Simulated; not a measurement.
## SiC (model cell, started as layered BN type), mode at q = (0, 0.333, 0) of 477.2i cm⁻¹, pattern of space group no. 12: energy from the parent against largest atomic shift, fitted and tested on a withheld row

System: SiC (model cell, started as layered BN type), mode at q = (0, 0.333, 0) of 477.2i cm⁻¹, pattern of space group no. 12, 6 Si and 6 C in the cell. Cell as run: a = 3.168, b = 4.686, c = 8.381 Å, angles 90.0, 79.1, 90.0°, 12 atoms. From the study “What SiC (model cell, started as layered BN type) distorts into”.

Method: DFT PBEsol, scalar-relativistic, plane waves, PAW. Settings shared by all rows: cutoff 420 eV, Methfessel-Paxton occupations, smearing width 0.15 eV. Each path keeps the symmetry of its pattern, so a lower phase may lie along a pattern not tried. A phonon run warned that its eigensolver left some bands unconverged in a pass. The starting cell was built on a prototype and not taken from a measurement, so the phase need not exist.

The table, with one value held back:

```csv
largest atomic shift (Å),energy from the parent (meV/atom)
0,0.0
0.04,-4.4
0.08,-17.4
0.14,-49.7
0.22,?
0.32,-139.1
0.45,24.3
```

**Question.** Choose a law, fit it, and give the withheld energy from the parent (largest atomic shift = 0.22 Å).

**Law.** Measured from the parent, where it is zero, the energy is expanded in even powers of the amplitude, as for a mode whose two signs are alike. In symbols, E = c2 u² + c4 u⁴ + c6 u⁶, with energy from the parent in meV/atom.

**Fit.** Least squares on 5 rows gives c2 = -2807.86, c4 = 13844.1 and c6 = 3034.28.

```csv
largest atomic shift (Å),computed,fit,computed − fit
0.04,-4.4,-4.46,0.06
0.08,-17.4,-17.40,0.00
0.14,-49.7,-49.69,-0.01
0.32,-139.1,-139.10,0.00
0.45,24.3,24.30,0.00
```

The quadratic term is negative, so the parent is unstable along this mode; the fit's minimum lies at u = 0.313 Å, 139 meV/atom down.

**Prediction.** At largest atomic shift = 0.22 Å the law predicts -103.13 meV/atom. The computed value is -102.9 meV/atom, 0.23 above the prediction (0.2 % of it). The row lies between fitted rows, so this is an interpolation. The miss is 8.8 times the rms residual of the fit, 0.03.

Measured cost of this study's runs, whether or not they are used above (PBEsol, SiC, cutoff 420 eV), all on 4 threads of AMD EPYC 9R45 (Zen 5), shared host:

| run | atoms | k-mesh | q-mesh | runs | wall time |
| --- | --- | --- | --- | --- | --- |
| SCF | 4 | 6×6×4 | – | 1 | 0.2 s |
| cell relaxation | 4 | 9×9×4 | – | 1 | 1.2 s |
| cell relaxation | 4 | 15×15×8 | – | 3 | 1.5 to 5 s each |
| DFPT phonons | 4 | 15×15×8 | – | 1 | 5.8 s |
| DFPT phonons | 4 | 15×15×8 | 3×3×2 | 1 | 40 s |
| SCF | 4 | 15×15×8 | – | 8 | 0.4 to 0.64 s each |
| cell relaxation | 4 | 9×9×6 | – | 1 | 1.1 s |
| DFPT phonons and Raman tensors | 4 | 9×9×6 | – | 1 | 39 s |
| SCF | 12 | 10×8×10 | – | 7 | 2.8 to 5.6 s each |

[Logs are printed without paths, hosts, clocks, repeated set-up lines and the standing remarks that a program may print on its own settings, such as how far it seeks lower states.]

[Hosts, paths, dates, database ids (printed as entryN), source tags and the programs' standing remarks are cut or masked in the printed files.]
